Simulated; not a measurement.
# Stretching the linear Mg-F chain, part 2 of 3

Aim: how do moment and conductance of the linear Mg-F chain follow its length?

DFT PBE, plane waves, PAW; relaxation of a chain's period (the session's first sound run).

So far. Step 2 (The relaxed wire): The cell's length comes to 3.773 Å with no moment.

### 3. At a set period, period over the relaxed period 0.88, k-mesh 1×1×25

This step: DFT PBE, plane waves, PAW; channels and complex bands of a perfect chain.

The period is set to 0.88 times the relaxed one: shorter bonds widen the bands.

The cell differs from the one that the last finished run ended in (c 3.773 → 3.320 Å).

input.yaml reads:

```yaml
crystal:
  lattice:
    - [7.5, 0.0, 0.0]
    - [0.0, 7.5, 0.0]
    - [0.0, 0.0, 3.3201849523]
  atoms:
    - { symbol: Mg, position: [0.5, 0.5, 0.0], spin: 0.5 }
    - { symbol: F, position: [0.5, 0.5, 0.5] }
magnetization:
  spin_polarized: true
kpoints:
  mp_grid: { grid: [1, 1, 25] }
scf:
  occupations: { method: fermi_dirac, width: 0.05 }
hamiltonian:
  xc: pbe
output:
  transmission:
    e_range: [-2, 2]
    de: 0.035
    kmesh: [1, 1]
    reduced_basis: true
    leads: [[0, 0]]
  stress: true
```

The run is started by

```
$ dft run input.yaml --threads 4 --pin off --max-ram 8192MiB --backend cpu --events-out ev --progress --plain --runs-dir out
```

Numbers of over 12 decimals in the logs are rounded to 6 here.

The log of the run:

```text
[...]
Crystal: 2 atoms, lattice volume = 186.760 Å³
Basis set: ecut = 420 eV, 3691 PW (Γ)
Bands: 13, of which v1, the nominal top of the filled ones, is band 9 counted from 1 (8 counted from 0)
Symmetry: 16 space group operations
[...]
k-points: 13 of 25
[...]
Starting moments: Σ|m| = 0.5 μB on 1 of 2 sites
[...]
SCF iter   1: F=—  HF=-2733.326664 eV  |F-HF|=—  |Δ(HF+E_count)|=         —  Δρ=3.03e-2 (↑3.03e-2 ↓2.93e-2)  dr2=3.95e0  dr2_m=5.10e-1  M=0.032 μB ∫|m|=0.040 μB  β_m=0.30  ethr=3.10e-3  ⟨swp⟩=5.6  Hψ=1973  notcnv=0
[...]
SCF iter  13: F=-2732.023242 eV  HF=-2732.023242 eV  |F-HF|=2.32e-11  |Δ(HF+E_count)|=  7.67e-10  Δρ=5.08e-8 (↑5.08e-8 ↓3.93e-8)  dr2=4.41e-13  dr2_m=3.32e-12  M=0.000 μB ∫|m|=0.000 μB  ethr=1.00e-12  ⟨swp⟩=2.9  Hψ=801  notcnv=0
SCF 1 converged in 13 iterations: F = -2732.023242 eV  dr2 = 4.41e-13
[...]
transmission: 10 of 60 steps passed
transmission: 15 of 60 steps passed
[...]
transmission: 60 of 60 steps passed
SCF converged after 13 iterations
Magnetization: 0.0000 μB (8.5000 up, 8.5000 down)
Absolute magnetization: 0.0000 μB (∫|ρ↑−ρ↓|, with the PAW one-centre terms)
[...]
Per-site moments (μB) at R_I (Å): [(8.066433148975086e-8, 0.684788), (1.6701336005253105e-7, 0.684788)]
Free energy (F): -2732.023242 eV
[...]
Internal energy: -2732.018035 eV  (E = F + TS)
E sigma→0 (E₀):  -2732.020639 eV
Entropy (-TS):   -0.005206 eV (-2.603 meV/atom)
Fermi energy:    -1.469666 eV
[...]
--- Stress (GPa, compression-positive) ---
       -0.458685       0.000000       0.000000
        0.000000      -0.458685       0.000000
        0.000000       0.000000      12.396034
  P = ⅓ Tr σ = 3.8262 GPa (38.262 kbar)
--- Band table (eV; the first three rows and the last of 26) ---
  k-point 0 ↑: bands = [... 5 lower, -10.5493, -9.7931, -9.7931, -2.3481, 0.6310, 0.6310, 1.4866, 1.5424]
  k-point 1 ↑: bands = [... 5 lower, -10.5669, -9.7924, -9.7924, -2.3240, 0.6448, 0.6448, 1.5083, 1.5642]
  k-point 2 ↑: bands = [... 5 lower, -10.6185, -9.7901, -9.7901, -2.2519, 0.6860, 0.6860, 1.5735, 1.6292]
  k-point 12 ↓: bands = [... 5 lower, -11.6146, -9.7448, -9.7448, 0.2135, 1.9792, 1.9792, 2.3167, 4.5480]
--- Transmission ---
  basis      : 497 plane waves across, 5 finite elements along
  points     : 1, standing for a mesh of 1 x 1
  filling    : by the input's occupations and mesh, since the crystals that have channels conduct as metals do. If one of these is a semiconductor, that mesh has misplaced its level
  energies   : 115 from -2.000000 to 1.990000 eV about the Fermi level, 0.035000 eV apart; the leads are filled to 0.000000 eV, and channels, transmission and decay are at -0.005000 eV
  crystal 0  : Mg1F1, at the sites [0, 0], period 3.3202 Å: whole cells are its period
    offset         : up to 0.0000 Å between an atom of the period and one for which it stands
    filled         : 14.0 meV under the level at which it is neutral
    channels       : 1.000000e0 up, 1.000000e0 down
    conductance    : 1.3774e14 S/m² at 300 K; may be off by some 0.0 % by where its bands' edges are placed, 0.0 % from the distance to neutral
```

Wall time 40 s (4 threads of Arm Neoverse N1, shared host); peak memory 0.46 GiB.

Numbers from this step:

```
energy at zero smearing                                   : -2732.0206 eV
channels at the energy nearest the Fermi level, spin up   : 1
channels at the energy nearest the Fermi level, spin down : 1
conductance of the lead as this run defines it            : 1.0000 G₀
band gap                                                  : 0 eV
```

Open channels of the lead against energy, zero at the Fermi level:

| energy (eV) | spin up | spin down |
| --- | --- | --- |
| -2.00 | 0 | 0 |
| -1.90 | 0 | 0 |
| -1.79 | 0 | 0 |
| -1.69 | 0 | 0 |
| -1.58 | 0 | 0 |
| -1.48 | 0 | 0 |
| -1.37 | 0 | 0 |
| -1.23 | 0 | 0 |
| -1.12 | 0 | 0 |
| -1.02 | 0 | 0 |
| -0.92 | 0 | 0 |
| -0.81 | 1 | 1 |
| -0.70 | 1 | 1 |
| -0.60 | 1 | 1 |
| -0.49 | 1 | 1 |
| -0.39 | 1 | 1 |
| -0.28 | 1 | 1 |
| -0.18 | 1 | 1 |
| -0.07 | 1 | 1 |
| -0.01 | 1 | 1 |
| 0.07 | 1 | 1 |
| 0.17 | 1 | 1 |
| 0.28 | 1 | 1 |
| 0.38 | 1 | 1 |
| 0.48 | 1 | 1 |
| 0.59 | 1 | 1 |
| 0.69 | 1 | 1 |
| 0.80 | 1 | 1 |
| 0.91 | 1 | 1 |
| 1.01 | 1 | 1 |
| 1.11 | 1 | 1 |
| 1.22 | 1 | 1 |
| 1.36 | 1 | 1 |
| 1.47 | 1 | 1 |
| 1.57 | 1 | 1 |
| 1.68 | 1 | 1 |
| 1.78 | 0 | 0 |
| 1.89 | 0 | 0 |
| 1.99 | 0 | 0 |

At the computed energy nearest the Fermi level there are 1 spin-up and 1 spin-down channels, and the thermal average gives 1.000 G₀.

### 4. At a set period, period over the relaxed period 0.92, k-mesh 1×1×24

The period is set to 0.92 times the relaxed one: shorter bonds widen the bands.

The cell differs from the one that the last finished run ended in (c 3.320 → 3.471 Å).

Edit input.yaml of step 3 so:

```diff
@@ -4,3 +4,3 @@
     - [0.0, 7.5, 0.0]
-    - [0.0, 0.0, 3.3201849523]
+    - [0.0, 0.0, 3.4711024501]
   atoms:
@@ -11,3 +11,3 @@
 kpoints:
-  mp_grid: { grid: [1, 1, 25] }
+  mp_grid: { grid: [1, 1, 24] }
 scf:
```

The log of the run:

```text
[...]
Crystal: 2 atoms, lattice volume = 195.250 Å³
Basis set: ecut = 420 eV, 3827 PW (Γ)
Bands: 13, of which v1, the nominal top of the filled ones, is band 9 counted from 1 (8 counted from 0)
Symmetry: 16 space group operations
[...]
k-points: 13 of 24
[...]
Starting moments: Σ|m| = 0.5 μB on 1 of 2 sites
[...]
--- Transmission ---
  basis      : 497 plane waves across, 5 finite elements along
  points     : 1, standing for a mesh of 1 x 1
[...]
crystal 0  : Mg1F1, at the sites [0, 0], period 3.4711 Å: whole cells are its period
[...]
filled         : 0.4 meV over the level at which it is neutral
    channels       : 1.000000e0 up, 1.000000e0 down
[...]
[key lines of the parts left out:]
SCF converged after 13 iterations
Magnetization: 0.0000 μB (8.5000 up, 8.5000 down)
Free energy (F): -2732.515131 eV
Fermi energy:    -1.574705 eV
P = ⅓ Tr σ = 1.9129 GPa (19.129 kbar)
```

Run time: 40 s. Hardware: 4 threads; peak memory 0.45 GiB; 2.2 min of CPU time.

At the computed energy nearest the Fermi level there are 1 spin-up and 1 spin-down channels, and the thermal average gives 1.000 G₀.

### 5. The chain at a fixed length, period over the relaxed period 0.96, k-mesh 1×1×23

The period is set to 0.96 times the relaxed one: shorter bonds widen the bands.

The cell differs from the one that the last finished run ended in (c 3.471 → 3.622 Å).

Edit input.yaml of step 4 so:

```diff
@@ -4,3 +4,3 @@
     - [0.0, 7.5, 0.0]
-    - [0.0, 0.0, 3.4711024501]
+    - [0.0, 0.0, 3.622019948]
   atoms:
@@ -11,3 +11,3 @@
 kpoints:
-  mp_grid: { grid: [1, 1, 24] }
+  mp_grid: { grid: [1, 1, 23] }
 scf:
```

The log of the run:

```text
[...]
Crystal: 2 atoms, lattice volume = 203.739 Å³
Basis set: ecut = 420 eV, 3949 PW (Γ)
Bands: 13, of which v1, the nominal top of the filled ones, is band 9 counted from 1 (8 counted from 0)
Symmetry: 16 space group operations
[...]
k-points: 12 of 23
[...]
Starting moments: Σ|m| = 0.5 μB on 1 of 2 sites
[...]
--- Transmission ---
  basis      : 497 plane waves across, 5 finite elements along
  points     : 1, standing for a mesh of 1 x 1
[...]
crystal 0  : Mg1F1, at the sites [0, 0], period 3.6220 Å: whole cells are its period
[...]
filled         : 14.1 meV over the level at which it is neutral
    channels       : 1.000000e0 up, 1.000000e0 down
[...]
[key lines of the parts left out:]
SCF converged after 14 iterations
Magnetization: 0.0000 μB (8.5000 up, 8.5000 down)
Free energy (F): -2732.751321 eV
Fermi energy:    -1.684535 eV
P = ⅓ Tr σ = 0.6281 GPa (6.281 kbar)
```

The job ended after 43 s (4 threads; peak memory 0.44 GiB; 2.3 min of CPU time).

At the computed energy nearest the Fermi level there are 1 spin-up and 1 spin-down channels, and the thermal average gives 1.000 G₀.

### 6. At a set period, period over the relaxed period 1, k-mesh 1×1×22

The period is set to 1.0 times the relaxed one, as the point of reference.

Edit input.yaml of step 5 so:

```diff
@@ -4,3 +4,3 @@
     - [0.0, 7.5, 0.0]
-    - [0.0, 0.0, 3.622019948]
+    - [0.0, 0.0, 3.7729374458]
   atoms:
@@ -11,3 +11,3 @@
 kpoints:
-  mp_grid: { grid: [1, 1, 23] }
+  mp_grid: { grid: [1, 1, 22] }
 scf:
```

The log of the run:

```text
[...]
Crystal: 2 atoms, lattice volume = 212.228 Å³
Basis set: ecut = 420 eV, 4149 PW (Γ)
Bands: 13, of which v1, the nominal top of the filled ones, is band 9 counted from 1 (8 counted from 0)
Symmetry: 16 space group operations
[...]
k-points: 12 of 22
[...]
Starting moments: Σ|m| = 0.5 μB on 1 of 2 sites
[...]
--- Transmission ---
  basis      : 497 plane waves across, 5 finite elements along
  points     : 1, standing for a mesh of 1 x 1
[...]
crystal 0  : Mg1F1, at the sites [0, 0], period 3.7729 Å: whole cells are its period
[...]
filled         : 3.6 meV over the level at which it is neutral
    channels       : 1.000000e0 up, 1.000000e0 down
[...]
[key lines of the parts left out:]
SCF converged after 12 iterations
Magnetization: 0.0000 μB (8.5000 up, 8.5000 down)
Free energy (F): -2732.816406 eV
Fermi energy:    -1.824105 eV
P = ⅓ Tr σ = -0.2249 GPa (-2.249 kbar)
```

It took 65 s on 4 threads; peak memory 0.44 GiB; 2.2 min of CPU time.

Open channels of the lead against energy, zero at the Fermi level:

| energy (eV) | spin up | spin down |
| --- | --- | --- |
| -0.810 | 0 | 0 |
| -0.600 | 1 | 1 |
| -0.390 | 1 | 1 |
| -0.215 | 1 | 1 |
| -0.005 | 1 | 1 |
| 0.205 | 1 | 1 |
| 0.415 | 1 | 1 |
| 0.590 | 1 | 1 |
| 0.800 | 1 | 1 |
| 1.010 | 1 | 1 |
| 1.185 | 1 | 1 |
| 1.395 | 0 | 0 |

At the computed energy nearest the Fermi level there are 1 spin-up and 1 spin-down channels, and the thermal average gives 1.000 G₀.

### 7. The chain at a fixed length, period over the relaxed period 1.04, k-mesh 1×1×21

The period is set to 1.04 times the relaxed one: longer bonds narrow the bands.

The cell differs from the one that the last finished run ended in (c 3.773 → 3.924 Å).

Edit input.yaml of step 6 so:

```diff
@@ -4,3 +4,3 @@
     - [0.0, 7.5, 0.0]
-    - [0.0, 0.0, 3.7729374458]
+    - [0.0, 0.0, 3.9238549436]
   atoms:
@@ -11,3 +11,3 @@
 kpoints:
-  mp_grid: { grid: [1, 1, 22] }
+  mp_grid: { grid: [1, 1, 21] }
 scf:
```

The log of the run:

```text
[...]
Crystal: 2 atoms, lattice volume = 220.717 Å³
Basis set: ecut = 420 eV, 4317 PW (Γ)
Bands: 13, of which v1, the nominal top of the filled ones, is band 9 counted from 1 (8 counted from 0)
Symmetry: 16 space group operations
[...]
k-points: 11 of 21
[...]
Starting moments: Σ|m| = 0.5 μB on 1 of 2 sites
[...]
--- Transmission ---
  basis      : 497 plane waves across, 5 finite elements along
  points     : 1, standing for a mesh of 1 x 1
[...]
crystal 0  : Mg1F1, at the sites [0, 0], period 3.9239 Å: whole cells are its period
[...]
filled         : 9.5 meV under the level at which it is neutral
    channels       : 1.000000e0 up, 1.000000e0 down
[...]
[key lines of the parts left out:]
SCF converged after 14 iterations
Magnetization: 0.0000 μB (8.5000 up, 8.5000 down)
Free energy (F): -2732.765403 eV
Fermi energy:    -1.972558 eV
P = ⅓ Tr σ = -0.7820 GPa (-7.820 kbar)
```

Run time: 72 s. Hardware: 4 threads; peak memory 0.43 GiB.

At the computed energy nearest the Fermi level there are 1 spin-up and 1 spin-down channels, and the thermal average gives 1.000 G₀. The change of length costs 0.052 eV a cell and leaves no moment.

### 8. The chain at a fixed length, period over the relaxed period 1.08, k-mesh 1×1×20

The period is set to 1.08 times the relaxed one: longer bonds narrow the bands.

The cell differs from the one that the last finished run ended in (c 3.924 → 4.075 Å).

Edit input.yaml of step 7 so:

```diff
@@ -4,3 +4,3 @@
     - [0.0, 7.5, 0.0]
-    - [0.0, 0.0, 3.9238549436]
+    - [0.0, 0.0, 4.0747724414]
   atoms:
@@ -11,3 +11,3 @@
 kpoints:
-  mp_grid: { grid: [1, 1, 21] }
+  mp_grid: { grid: [1, 1, 20] }
 scf:
```

The log of the run:

```text
[...]
Crystal: 2 atoms, lattice volume = 229.206 Å³
Basis set: ecut = 420 eV, 4469 PW (Γ)
Bands: 13, of which v1, the nominal top of the filled ones, is band 9 counted from 1 (8 counted from 0)
Symmetry: 16 space group operations
[...]
k-points: 11 of 20
[...]
Starting moments: Σ|m| = 0.5 μB on 1 of 2 sites
[...]
--- Transmission ---
  basis      : 497 plane waves across, 6 finite elements along
  points     : 1, standing for a mesh of 1 x 1
[...]
crystal 0  : Mg1F1, at the sites [0, 0], period 4.0748 Å: whole cells are its period
[...]
filled         : 0.6 meV over the level at which it is neutral
    channels       : 1.000000e0 up, 1.000000e0 down
[...]
[key lines of the parts left out:]
SCF converged after 14 iterations
Magnetization: 0.0000 μB (8.5000 up, 8.5000 down)
Free energy (F): -2732.638500 eV
Fermi energy:    -2.104091 eV
P = ⅓ Tr σ = -1.1394 GPa (-11.394 kbar)
```

Wall time 87 s (4 threads); peak memory 0.44 GiB; 2.4 min of CPU time.

At the computed energy nearest the Fermi level there are 1 spin-up and 1 spin-down channels, and the thermal average gives 1.000 G₀. The change of length costs 0.179 eV a cell and leaves no moment.

### 9. At a set period, period over the relaxed period 1.13, k-mesh 1×1×19

The period is set to 1.13 times the relaxed one: longer bonds narrow the bands.

The cell differs from the one that the last finished run ended in (c 4.075 → 4.263 Å).

Edit input.yaml of step 8 so:

```diff
@@ -4,3 +4,3 @@
     - [0.0, 7.5, 0.0]
-    - [0.0, 0.0, 4.0747724414]
+    - [0.0, 0.0, 4.2634193137]
   atoms:
@@ -11,3 +11,3 @@
 kpoints:
-  mp_grid: { grid: [1, 1, 20] }
+  mp_grid: { grid: [1, 1, 19] }
 scf:
```

The log of the run:

```text
[...]
Crystal: 2 atoms, lattice volume = 239.817 Å³
Basis set: ecut = 420 eV, 4663 PW (Γ)
Bands: 13, of which v1, the nominal top of the filled ones, is band 9 counted from 1 (8 counted from 0)
Symmetry: 16 space group operations
[...]
k-points: 10 of 19
[...]
Starting moments: Σ|m| = 0.5 μB on 1 of 2 sites
[...]
--- Transmission ---
  basis      : 497 plane waves across, 6 finite elements along
  points     : 1, standing for a mesh of 1 x 1
[...]
crystal 0  : Mg1F1, at the sites [0, 0], period 4.2634 Å: whole cells are its period
[...]
filled         : 11.2 meV over the level at which it is neutral
    channels       : 1.000000e0 up, 1.000000e0 down
[...]
[key lines of the parts left out:]
SCF converged after 14 iterations
Magnetization: 0.0000 μB (8.5000 up, 8.5000 down)
Free energy (F): -2732.414120 eV
Fermi energy:    -2.278299 eV
P = ⅓ Tr σ = -1.4041 GPa (-14.041 kbar)
```

It took 80 s on 4 threads; peak memory 0.42 GiB.

Table of open channels of the lead by energy, zero at the Fermi level:

| energy (eV) | spin up | spin down |
| --- | --- | --- |
| -0.810 | 0 | 0 |
| -0.600 | 1 | 1 |
| -0.390 | 1 | 1 |
| -0.215 | 1 | 1 |
| -0.005 | 1 | 1 |
| 0.205 | 1 | 1 |
| 0.415 | 1 | 1 |
| 0.590 | 1 | 1 |
| 0.800 | 1 | 1 |
| 1.010 | 0 | 0 |

At the computed energy nearest the Fermi level there are 1 spin-up and 1 spin-down channels, and the thermal average gives 1.000 G₀. The change of length costs 0.404 eV a cell and leaves no moment.

### 10. At a set period, period over the relaxed period 1.2, k-mesh 1×1×18

The period is set to 1.2 times the relaxed one: longer bonds narrow the bands.

The cell differs from the one that the last finished run ended in (c 4.263 → 4.528 Å).

Edit input.yaml of step 9 so:

```diff
@@ -4,3 +4,3 @@
     - [0.0, 7.5, 0.0]
-    - [0.0, 0.0, 4.2634193137]
+    - [0.0, 0.0, 4.5275249349]
   atoms:
@@ -11,3 +11,3 @@
 kpoints:
-  mp_grid: { grid: [1, 1, 19] }
+  mp_grid: { grid: [1, 1, 18] }
 scf:
```

The log of the run:

```text
[...]
Crystal: 2 atoms, lattice volume = 254.673 Å³
Basis set: ecut = 420 eV, 5023 PW (Γ)
Bands: 13, of which v1, the nominal top of the filled ones, is band 9 counted from 1 (8 counted from 0)
Symmetry: 16 space group operations
[...]
k-points: 10 of 18
[...]
Starting moments: Σ|m| = 0.5 μB on 1 of 2 sites
[...]
--- Transmission ---
  basis      : 497 plane waves across, 6 finite elements along
  points     : 1, standing for a mesh of 1 x 1
[...]
crystal 0  : Mg1F1, at the sites [0, 0], period 4.5275 Å: whole cells are its period
[...]
filled         : 2.8 meV over the level at which it is neutral
    channels       : 1.000000e0 up, 1.000000e0 down
[...]
[key lines of the parts left out:]
SCF converged after 13 iterations
Magnetization: 0.0000 μB (8.5000 up, 8.5000 down)
Free energy (F): -2732.032750 eV
Fermi energy:    -2.555582 eV
P = ⅓ Tr σ = -1.5682 GPa (-15.682 kbar)
```

The job ended after 73 s (4 threads; peak memory 0.43 GiB).

At the computed energy nearest the Fermi level there are 1 spin-up and 1 spin-down channels, and the thermal average gives 1.000 G₀. The change of length costs 0.785 eV a cell and leaves no moment.

[end of part 2 of 3]

[Logs are printed without paths, hosts, clocks, repeated set-up lines and the standing remarks that a program may print on its own settings, such as how far it seeks lower states.]

[Hosts, paths, dates, database ids (printed as entryN), source tags and the programs' standing remarks are cut or masked in the printed files.]
